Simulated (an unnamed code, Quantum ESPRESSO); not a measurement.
# Li3TeI (Pm-3m): Raman and infrared activity

Aim: Raman and infrared lines of Li3TeI (Pm-3m).

Main program and level: Quantum ESPRESSO 8.0 development, patched; DFT LDA, scalar-relativistic, plane waves, PseudoDojo norm-conserving pseudopotentials.

Report form: the programs' logs are mostly left out.

The structure was built from a prototype and need not be the compound's stable phase.

In doubt: the program warns that the response may not be converged on this k-mesh (step 11), which bears on the force constants and all frequencies.

### Step 1. The starting structure

The structure is cubic, space group Pm-3m (No. 221). The conventional cell has a = 5.643 Å, b = 5.643 Å, c = 5.643 Å, α = 90.00°, β = 90.00°, γ = 90.00°. I has 12 Li at 3.99 Å nearest. Te has 6 Li at 2.82 Å nearest. Nearest to Li lie 2 Te at 2.82 Å. Farther neighbours and most contacts between anions are not listed.

Structure file:

```cif
data_structure
_symmetry_space_group_name_H-M 'Pm-3m'
_symmetry_Int_Tables_number 221
_cell_length_a 5.6430
_cell_length_b 5.6430
_cell_length_c 5.6430
_cell_angle_alpha 90.000
_cell_angle_beta 90.000
_cell_angle_gamma 90.000
_cell_volume 179.69
loop_
_atom_site_label
_atom_site_type_symbol
_atom_site_symmetry_multiplicity
_atom_site_Wyckoff_symbol
_atom_site_fract_x
_atom_site_fract_y
_atom_site_fract_z
_atom_site_occupancy
I1 I 1 a 0.00000 0.00000 0.00000 1
Te1 Te 1 b 0.50000 0.50000 0.50000 1
Li1 Li 3 c 0.50000 0.50000 0.00000 1
```

### Step 2. A first look

A cheap run with smearing and empty bands tells whether the crystal has a gap, which decides between fixed occupations and smearing later on.

Input file probe.in:

```
&CONTROL
  calculation = 'scf'
  prefix      = 'x'
  outdir      = './tmp'
  pseudo_dir  = './pseudo'
  tprnfor     = .true.
  tstress     = .true.
  verbosity   = 'high'
/
&SYSTEM
  ibrav       = 1
  celldm(1)   = 10.66372452
  nat         = 5
  ntyp        = 3
  ecutwfc     = 68.0
  occupations = 'smearing'
  smearing    = 'gaussian'
  degauss     = 0.01
/
&ELECTRONS
  conv_thr         = 1.0d-07
  mixing_beta      = 0.7
  electron_maxstep = 100
/
ATOMIC_SPECIES
 I     126.9045  I.upf
 Te    127.6000  Te.upf
 Li      6.9400  Li.upf
ATOMIC_POSITIONS crystal
 I      0.000000000   0.000000000   0.000000000
 Te     0.500000000   0.500000000   0.500000000
 Li     0.500000000   0.500000000   0.000000000
 Li     0.500000000   0.000000000   0.500000000
 Li     0.000000000   0.500000000   0.500000000
K_POINTS automatic
 4 4 4 0 0 0
```

Launch:

```
OMP_NUM_THREADS=1 mpirun -n 4 pw.x -nk 4 -in probe.in > probe.out
```

Read from the output:

```
volume per atom   : 35.94 Å³
pressure          : -3.555 GPa
gap on the k-mesh : 2.456 eV
```

A gap of 2.5 eV opens on this mesh, so the crystal is taken as an insulator; the start stands at -3.6 GPa.

### Step 3. Relaxing the cell and atoms

The harmonic expansion starts where the forces on the atoms vanish, and stress shifts the frequencies, so cell and atoms are relaxed with tight thresholds.

Input file relax.in:

```
&CONTROL
  calculation   = 'vc-relax'
  prefix        = 'x'
  outdir        = './tmp'
  pseudo_dir    = './pseudo'
  tprnfor       = .true.
  tstress       = .true.
  forc_conv_thr = 2.0d-05
  etot_conv_thr = 1.0d-07
  nstep         = 40
/
&SYSTEM
  ibrav       = 1
  celldm(1)   = 10.66372452
  nat         = 5
  ntyp        = 3
  ecutwfc     = 68.0
  occupations = 'fixed'
  nbnd        = 18
/
&ELECTRONS
  conv_thr         = 1.0d-11
  mixing_beta      = 0.7
  electron_maxstep = 100
/
&IONS
/
&CELL
  press_conv_thr = 0.2
/
ATOMIC_SPECIES
 I     126.9045  I.upf
 Te    127.6000  Te.upf
 Li      6.9400  Li.upf
ATOMIC_POSITIONS crystal
 I      0.000000000   0.000000000   0.000000000
 Te     0.500000000   0.500000000   0.500000000
 Li     0.500000000   0.500000000   0.000000000
 Li     0.500000000   0.000000000   0.500000000
 Li     0.000000000   0.500000000   0.500000000
K_POINTS automatic
 4 4 4 0 0 0
```

Launch:

```
OMP_NUM_THREADS=1 mpirun -n 4 pw.x -nk 4 -in relax.in > relax.out
```

The steps of the relaxation:

| step | energy less that of the first step (eV) | largest force (eV/Å) | pressure (GPa) | volume (Å³) |
| --- | --- | --- | --- | --- |
| 1 | 0.0000 | 0.0000 | -3.55 | 179.69 |
| 2 | -0.0704 | 0.0000 | -3.41 | 176.46 |
| 3 | -0.1691 | 0.0000 | -3.20 | 171.67 |
| 4 | -0.3017 | 0.0000 | -2.85 | 164.66 |
| 5 | -0.4630 | 0.0000 | -2.21 | 154.51 |
| 6 | -0.6032 | 0.0000 | -0.78 | 140.08 |
| 7 | -0.6161 | 0.0000 | 0.22 | 133.27 |
| 8 | -0.6170 | 0.0000 | -0.01 | 134.69 |
| 9 | -0.6170 | 0.0000 | 0.00 | 134.60 |
| 10 | -0.6170 | 0.0000 | 0.00 | 134.60 |
| 11 | -0.6073 | 0.0000 | -0.22 | 134.60 |

| conventional cell, symmetrised | before | after | change |
| --- | --- | --- | --- |
| a (Å) | 5.643 | 5.125 | -9.2 % |
| b (Å) | 5.643 | 5.125 | -9.2 % |
| c (Å) | 5.643 | 5.125 | -9.2 % |
| volume (Å³/atom) | 35.94 | 26.92 | -25.1 % |

Final coordinates:

```xyz
5
Lattice="5.1249 0.0000 0.0000 0.0000 5.1249 0.0000 0.0000 0.0000 5.1249" Properties=species:S:1:pos:R:3 pbc="T T T"
I     0.0000    0.0000    0.0000
Te    2.5624    2.5624    2.5624
Li    2.5624    2.5624    0.0000
Li    2.5624    0.0000    2.5624
Li    0.0000    2.5624    2.5624
```

The last row of the table of steps is pw.x's closing run on a basis chosen anew for the final cell, so its energy can jump.

Numbers from this step:

| Quantity | Value |
| --- | --- |
| volume per atom | 26.92 Å³ |
| pressure | -0.223 GPa |
| gap on the k-mesh | 2.806 eV |

The volume changes by -25.1 % from the cell with which this run began.

### Step 4. Relaxation

A variable-cell run keeps the plane waves of its start, so its end shows a stress on a fresh basis; a second run from that cell removes it.

Edit relax.in of step 3 so:

```diff
@@ -13,3 +13,3 @@
   ibrav       = 1
-  celldm(1)   = 10.66372452
+  celldm(1)   = 9.68457501
   nat         = 5
```

Relaxation path:

| step | energy less that of the first step (eV) | largest force (eV/Å) | pressure (GPa) | volume (Å³) |
| --- | --- | --- | --- | --- |
| 1 | 0.0000 | 0.0000 | -0.22 | 134.60 |
| 2 | -0.0002 | 0.0000 | -0.19 | 134.45 |
| 3 | -0.0004 | 0.0000 | -0.15 | 134.22 |
| 4 | -0.0007 | 0.0000 | -0.09 | 133.87 |
| 5 | -0.0008 | 0.0000 | 0.00 | 133.42 |
| 6 | -0.0008 | 0.0000 | 0.00 | 133.42 |
| 7 | 0.0007 | 0.0000 | -0.03 | 133.42 |

| conventional cell, symmetrised | before | after | change |
| --- | --- | --- | --- |
| a (Å) | 5.125 | 5.110 | -0.3 % |
| b (Å) | 5.125 | 5.110 | -0.3 % |
| c (Å) | 5.125 | 5.110 | -0.3 % |
| volume (Å³/atom) | 26.92 | 26.68 | -0.9 % |

The relaxed structure:

```
I Te Li
1.0
     5.10984    0.00000    0.00000
     0.00000    5.10984    0.00000
     0.00000    0.00000    5.10984
I Te Li
1 1 3
Direct
  0.00000 0.00000 0.00000
  0.50000 0.50000 0.50000
  0.50000 0.50000 0.00000
  0.50000 0.00000 0.50000
  0.00000 0.50000 0.50000
```

The last row of the table of steps is pw.x's closing run on a basis chosen anew for the final cell, so its energy can jump.

Numbers from this step:

| Property | Result |
| --- | --- |
| volume per atom | 26.68 Å³ |
| pressure | -0.034 GPa |
| gap on the k-mesh | 2.794 eV |

The volume changes by -0.9 % from the cell with which this run began.

### Step 5. Ground state

The response is built on this ground state, so it is converged far tighter than an energy would need. With a gap, occupations are fixed, which also allows the response to an electric field.

Input file scf.in:

```
&CONTROL
  calculation = 'scf'
  prefix      = 'x'
  outdir      = './tmp'
  pseudo_dir  = './pseudo'
  tprnfor     = .true.
  tstress     = .true.
/
&SYSTEM
  ibrav       = 1
  celldm(1)   = 9.65620288
  nat         = 5
  ntyp        = 3
  ecutwfc     = 68.0
  occupations = 'fixed'
  nbnd        = 18
/
&ELECTRONS
  conv_thr         = 1.0d-12
  mixing_beta      = 0.7
  electron_maxstep = 100
/
ATOMIC_SPECIES
 I     126.9045  I.upf
 Te    127.6000  Te.upf
 Li      6.9400  Li.upf
ATOMIC_POSITIONS crystal
 I      0.000000000   0.000000000   0.000000000
 Te     0.500000000   0.500000000   0.500000000
 Li     0.500000000   0.500000000   0.000000000
 Li     0.500000000   0.000000000   0.500000000
 Li     0.000000000   0.500000000   0.500000000
K_POINTS automatic
 4 4 4 0 0 0
```

Launch:

```
OMP_NUM_THREADS=1 mpirun -n 4 pw.x -nk 4 -in scf.in > scf.out
```

The cell stands at -0.034 GPa, close enough for phonons.

### Step 6. Zone-centre response

At q = 0 one unit cell holds all displacements; symmetry groups them into irreducible representations that are solved one by one. The response to a field gives ε∞ and the Born charges, which polar modes need. Third-order response adds the Raman tensors.

Input file ph.in:

```
phonons
&INPUTPH
  prefix = 'x'
  outdir = './tmp'
  fildyn = 'g.dyn'
  tr2_ph = 1.0d-18
  epsil  = .true.
  lraman = .true.
  elop   = .true.
/
0.000000000000 0.000000000000 0.000000000000
```

Launch:

```
OMP_NUM_THREADS=1 mpirun -n 4 ph.x -nk 4 -in ph.in > ph.out
```

Numbers from this step:

- miss of the charge sum rule: 0.01599 e
- largest acoustic frequency at the zone centre before the sum rule: -0.81 cm⁻¹
- highest optical zone-centre mode (no LO-TO term): 507.5 cm⁻¹
- lowest optical zone-centre mode: -155.5 cm⁻¹
- mean high-frequency dielectric constant: 4.485
- largest Born charge in size (third of the trace): 1.708 e

Born charge (rows field, columns displacement), before the sum rule (e), principal values of the symmetric part by kind of site:

| atom | atoms with these values | low | middle | high | mean |
| --- | --- | --- | --- | --- | --- |
| I1 | 1 | -1.70 | -1.70 | -1.70 | -1.70 |
| Te2 | 1 | -1.71 | -1.71 | -1.71 | -1.71 |
| Li3 | 3 | 1.06 | 1.06 | 1.28 | 1.13 |

In full for Te2:

```
-1.71  0.00  0.00
 0.00 -1.71  0.00
 0.00  0.00 -1.71
```

High-frequency dielectric tensor:

```
4.49 0.00 0.00
0.00 4.49 0.00
0.00 0.00 4.49
```

The acoustic modes at Γ come out as far as 0.8 cm⁻¹ from zero, where they should vanish, a small numerical error; the Born charges miss their sum rule by 0.016 e, which is good. The lowest optical mode is imaginary, 155i cm⁻¹, an instability at this level and on this k mesh.

### Step 7. Modes with the sum rule

A rigid shift of the crystal must cost nothing, but grids and finite bases break this; the acoustic sum rule is imposed before the matrix is diagonalised again. With Born charges the intensities follow; a static dielectric tensor has no meaning with imaginary modes.

Input file dynmat.in:

```
&INPUT
  fildyn = 'g.dyn'
  asr    = 'simple'
  fileig = 'dynmat.eig'
  lperm  = .true.
/
```

Launch:

```
dynmat.x -in dynmat.in > dynmat.out
```

Numbers from this step:

- lowest optical zone-centre mode: -155.4 cm⁻¹

Unit eigenvectors of the mass-weighted matrix after the sum rule; no LO-TO term. The modes at Γ (shares of kinetic energy by element, %) (negative means imaginary):

| mode | frequency (cm⁻¹) | I % | Te % | Li % |
| --- | --- | --- | --- | --- |
| 1 | -155.4 | 0 | 0 | 100 |
| 2 | -155.4 | 0 | 0 | 100 |
| 3 | -155.4 | 0 | 0 | 100 |
| 4 | -154.7 | 5 | 1 | 94 |
| 5 | -154.7 | 5 | 1 | 94 |
| 6 | -154.7 | 5 | 1 | 94 |
| 7 | 0.0 | 46 | 46 | 8 |
| 8 | 0.0 | 46 | 46 | 8 |
| 9 | 0.0 | 46 | 46 | 8 |
| 10 | 54.4 | 49 | 48 | 3 |
| 11 | 54.4 | 49 | 48 | 3 |
| 12 | 54.4 | 49 | 48 | 3 |
| 13 | 507.5 | 0 | 5 | 95 |
| 14 | 507.5 | 0 | 5 | 95 |
| 15 | 507.5 | 0 | 5 | 95 |

Displacements in mode 2 (-155.4 cm⁻¹), the largest set to 1:
```
I1   0.00  0.00  0.00
Te2  0.00  0.00  0.00
Li3  1.00 -0.10  0.00
Li4 -1.00  0.00 -0.01
Li5  0.00  0.10  0.01
```

Displacements in mode 12 (54.4 cm⁻¹), the largest set to 1:
```
I1   0.03 -0.03  1.00
Te2 -0.03  0.03 -0.99
Li3  0.01 -0.01 -0.91
Li4  0.01  0.03  0.41
Li5 -0.03 -0.01  0.41
```

Degenerate modes summed, no LO-TO term; imaginary modes left out. Lines of the infrared spectrum (strongest = 100):

| position (cm⁻¹) | lines merged | IR intensity, relative |
| --- | --- | --- |
| 54 | 3 | 0.2 |
| 507 | 3 | 100 |

The rule moves no optical mode by more than 0.1 cm⁻¹.

### Step 8. Sum rules set otherwise: a sum rule for molecules or wires on a crystal

This rule also removes rotations, which suits wires and not a crystal; it is tried to see the harm.

Input file dynmat.in:

```
&INPUT
  fildyn = 'g.dyn'
  asr    = 'one-dim'
  fileig = 'dynmat.eig'
  lperm  = .true.
/
```

Launch:

```
dynmat.x -in dynmat.in > dynmat.out
```

The program raised no error, yet the settings are not those of a careful run.

The fault: a sum rule for molecules or wires on a crystal; 1 optical mode is projected out to zero frequency, as if it were a rotation.

For a crystal the rule has to be 'simple' or 'crystal'.

Zone-centre frequencies as printed; negative means imaginary. Modes:

| mode | frequency (cm⁻¹) |
| --- | --- |
| 1 | -159.1 |
| 2 | -155.5 |
| 3 | -155.5 |
| 4 | -154.8 |
| 5 | -154.8 |
| 6 | 0 |
| 7 | 0 |
| 8 | 0 |
| 9 | 0 |
| 10 | 29.82 |
| 11 | 54.37 |
| 12 | 54.37 |
| 13 | 504.2 |
| 14 | 507.5 |
| 15 | 507.5 |

### Step 9. Sum rules set otherwise (asr no)

Without the rule the raw error of the acoustic modes shows.

Input file dynmat.in:

```
&INPUT
  fildyn = 'g.dyn'
  asr    = 'no'
  fileig = 'dynmat.eig'
  lperm  = .true.
/
```

Launch:

```
dynmat.x -in dynmat.in > dynmat.out
```

Read from the output:

| Property | Result |
| --- | --- |
| lowest optical zone-centre mode | -155.5 cm⁻¹ |

Zone-centre frequencies as printed; negative means imaginary. Modes:

| mode | frequency (cm⁻¹) |
| --- | --- |
| 1 | -155.5 |
| 2 | -155.5 |
| 3 | -155.5 |
| 4 | -154.8 |
| 5 | -154.8 |
| 6 | -154.8 |
| 7 | -0.81 |
| 8 | -0.81 |
| 9 | -0.81 |
| 10 | 54.37 |
| 11 | 54.37 |
| 12 | 54.37 |
| 13 | 507.5 |
| 14 | 507.5 |
| 15 | 507.5 |

Against the first rule no mode moves by more than 0.9 cm⁻¹.

### Step 10. The LO-TO splitting (1 0 0)

A longitudinal polar mode sets up a macroscopic field that stiffens it; the term hangs on the direction from which q goes to zero.

Input file dynmat.in:

```
&INPUT
  fildyn = 'g.dyn'
  asr    = 'simple'
  fileig = 'dynmat.eig'
  q(1)   = 1.0
  q(2)   = 0.0
  q(3)   = 0.0
/
```

Launch:

```
dynmat.x -in dynmat.in > dynmat.out
```

Numbers from this step:

| Item | Value |
| --- | --- |
| highest mode moved by the LO-TO term | 528.8 cm⁻¹ |

Zone-centre frequencies as printed; negative means imaginary. Modes:

| mode | frequency (cm⁻¹) |
| --- | --- |
| 1 | -155.4 |
| 2 | -155.4 |
| 3 | -155.4 |
| 4 | -154.7 |
| 5 | -154.7 |
| 6 | 0 |
| 7 | 0 |
| 8 | 0 |
| 9 | 48.7 |
| 10 | 54.37 |
| 11 | 54.37 |
| 12 | 65.93 |
| 13 | 507.5 |
| 14 | 507.5 |
| 15 | 528.8 |

The field moves 3 modes; the highest of them now lies at 529 cm⁻¹, where the highest that moved away lay at 508.

### Step 11. A second program

The same cell goes through another code at the same cutoff. The files are of one family, but the unnamed code's library holds files of its own making for some heavy elements, so those for I and Te may differ. Its k mesh is centred on Γ.

This step: DFT LDA, scalar-relativistic, plane waves, norm-conserving pseudopotentials of its library (PseudoDojo's, some remade) (unnamed code).

Input file input.yaml:

```yaml
crystal:
  lattice:
    - [5.1098425057, 0.0, 0.0]
    - [0.0, 5.1098425057, 0.0]
    - [0.0, 0.0, 5.1098425057]
  atoms:
    - { symbol: I, position: [0.0, 0.0, 0.0] }
    - { symbol: Te, position: [0.5, 0.5, 0.5] }
    - { symbol: Li, position: [0.5, 0.5, 0.0] }
    - { symbol: Li, position: [0.5, 0.0, 0.5] }
    - { symbol: Li, position: [0.0, 0.5, 0.5] }
kpoints:
  mp_grid: { grid: [4, 4, 4] }
hamiltonian:
  xc: lda
  pseudopotentials: { kind: nc, accuracy: standard }
scf:
  occupations: { method: fixed }
output:
  eigenvalues: true
basis:
  ecutwfc: 925.187
phonons:
  method: dfpt
  dielectric: true
  rigid_motions: translations
  raman: true
```

Launch:

```
dft run input.yaml --threads 4 --pin off --max-ram 8192MiB --backend cpu --events-out ev --progress --plain --runs-dir out
```

The job ended after 3.8 min (4 threads; peak memory 1.8 GiB).

Read from the output:

- gap on the k-mesh: 2.795 eV
- sum-rule residual before enforcement: 1.15e-4 eV/Å²
- miss of the charge sum rule: 3.80e-4 e
- estimated error of the dielectric tensor: 0.01169
- estimated error of the Born charges: 0.01759 e
- highest optical zone-centre mode (no LO-TO term): 507.4 cm⁻¹
- mean high-frequency dielectric constant: 4.445
- largest Born charge in size (third of the trace): 1.698 e

Transverse modes; imaginary modes left out. Lines of the infrared spectrum (strongest = 100):

| position (cm⁻¹) | IR intensity ((D/Å)²/amu), degenerate modes summed, relative |
| --- | --- |
| 54 | 0.2 |
| 507 | 100 |

The log warns that the force constants on this k mesh are to be taken as unconverged.

### Step 12. Side by side: QE PseudoDojo and the unnamed code, library NC

Worked out from the results:

| Item | Value |
| --- | --- |
| root-mean-square difference | 0.06 cm⁻¹ |
| largest difference | 0.08 cm⁻¹ |

The two runs side by side. Further quantities:

| quantity | QE PseudoDojo | unnamed code, library NC |
| --- | --- | --- |
| mean ε∞ | 4.485 | 4.445 |
| largest Born charge in size (e; the first before, the second after the charge sum rule) | 1.708 | 1.698 |
| summed IR intensity ((D/Å)²/amu) | 41.92 | 41.6 |

At the zone centre the largest difference (acoustic modes at Γ apart) is 0.02 % of the highest mode.

### Step 13. Results

| Item | Value |
| --- | --- |
| space group after relaxation | Pm-3m |
| volume per atom | 26.7 Å³ |
| gap on the k-mesh | 2.79 eV |
| highest optical zone-centre mode (no LO-TO term) | 507.5 cm⁻¹ |
| lowest optical zone-centre mode | -155.4 cm⁻¹ |
| highest mode moved by the LO-TO term | 528.8 cm⁻¹ |
| mean high-frequency dielectric constant | 4.49 |
| largest Born charge in size (third of the trace) | 1.71 e |
| imaginary optical modes at the zone centre (no q mesh in this session) | yes |
| largest difference from the unnamed code, library NC | 0.08 cm⁻¹ |

**Reading.** No mode is Raman active in this structure; the strongest infrared line lies at 507 cm⁻¹. At the LDA level the optical modes of Li3TeI (Pm-3m) at the zone centre (no LO-TO term) run from 155i to 507 cm⁻¹, so the structure is a saddle point, with 6 modes beyond 10i cm⁻¹ there. Along the directions run, the highest mode that the macroscopic field moves lies at 529 cm⁻¹. Of the 12 optical modes, 3 are silent and 9 are infrared active alone. QE PseudoDojo and the unnamed code, library NC agree to 0.08 cm⁻¹ (0.02 % of the highest mode compared) on all solved modes but the acoustic ones at Γ, without the LO-TO term. These are harmonic frequencies at zero temperature: anharmonic shifts and linewidths and thermal expansion are left out. Spin-orbit coupling is left out, which can matter for the heavy elements here. The relaxation ran at 68 Ry, under the 82 Ry recommended for these files; the stress of so short a basis can leave the cell about one per cent too small. The unnamed code warns that the cutoff lies 17 % under the one recommended for these files; agreement at one cutoff is not convergence. The total energies of the two programs lie far apart, so at least one potential file in the unnamed code's library differs from the published one read by the first program. The unnamed code's log warns that force constants on this k mesh are to be taken as unconverged, an error that the frequencies of both programs share. The build is a development version in which the Raman tensors of release 7.5 are mended; dynmat.x leaves out the electro-optic term of LO lines. The structure is a hypothetical one, built on a prototype.

[Host names and launcher messages were left out of these logs when they were recorded.]

[Logs are printed without paths, hosts, clocks, repeated set-up lines and the standing remarks that a program may print on its own settings, such as how far it seeks lower states.]

[Hosts, paths, dates, database ids (printed as entryN), source tags and the programs' standing remarks are cut or masked in the printed files.]
